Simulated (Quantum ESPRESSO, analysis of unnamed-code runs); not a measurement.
Computed results, one entry a study. Some values are withheld and marked by numbers in brackets.

## BN (F-43m):V_B-H1 (−2), modes by finite differences (Quantum ESPRESSO)

The cell holds 64 atoms: 31 B, 32 N and 1 H. Cell: a = 7.249 Å, b = 7.249 Å, c = 7.249 Å, α = 90.0°, β = 90.0°, γ = 90.0°. It derives from BN. Nearest the centre at fractional (0.500, 0.500, 0.500): H64 at 0.60 Å, N8 at 1.66 Å, N46 at 1.70 Å, N53 at 1.70 Å, N31 at 1.71 Å, B58 at 2.52 Å, B59 at 2.52 Å, B57 at 2.52 Å. The cell carries charge −2.

- method: Quantum ESPRESSO plane-wave DFT, PBE, GBRV 1.5 PBE potentials; relaxation of all atoms of a defect supercell at fixed charge in a uniform background (and 2 further levels or steps)
- program: Quantum ESPRESSO 7.5 and analysis of the unnamed code runs 0.2.0
- settings of one run: cutoff 612.256 eV, 136 bands, valence B: 3.0, H: 1.0, N: 5.0 e, potential kinds B: us, H: us, N: us
- cost: 31 runs, 4.7 min in all on 4 MPI ranks of Arm Neoverse V2, shared host (the runs of this entry)
- notes: The cell carries charge −2 in a uniform background. Limits: harmonic modes at zero temperature, one cell at the zone centre, and PBE’s own bond lengths, which move frequencies by a few per cent; hydrogen in a bridge or a short hydrogen bond is strongly anharmonic, and modes on the outer displaced atoms depend on the cut.
- atoms displaced: 5
- highest modes: [1]
- highest mode lies on: H64, share 0.93

**Question.** What are the withheld values?

[1] highest modes (B31HN32 (V_B-H1)): 2899, 1191, 1187, 936 (2 modes) cm⁻¹. The highest mode lies at 2899 cm⁻¹, with a share of 0.93 on H64.

[Hosts, paths, dates, database ids (printed as entryN), source tags and the programs' standing remarks are cut or masked in the printed files.]
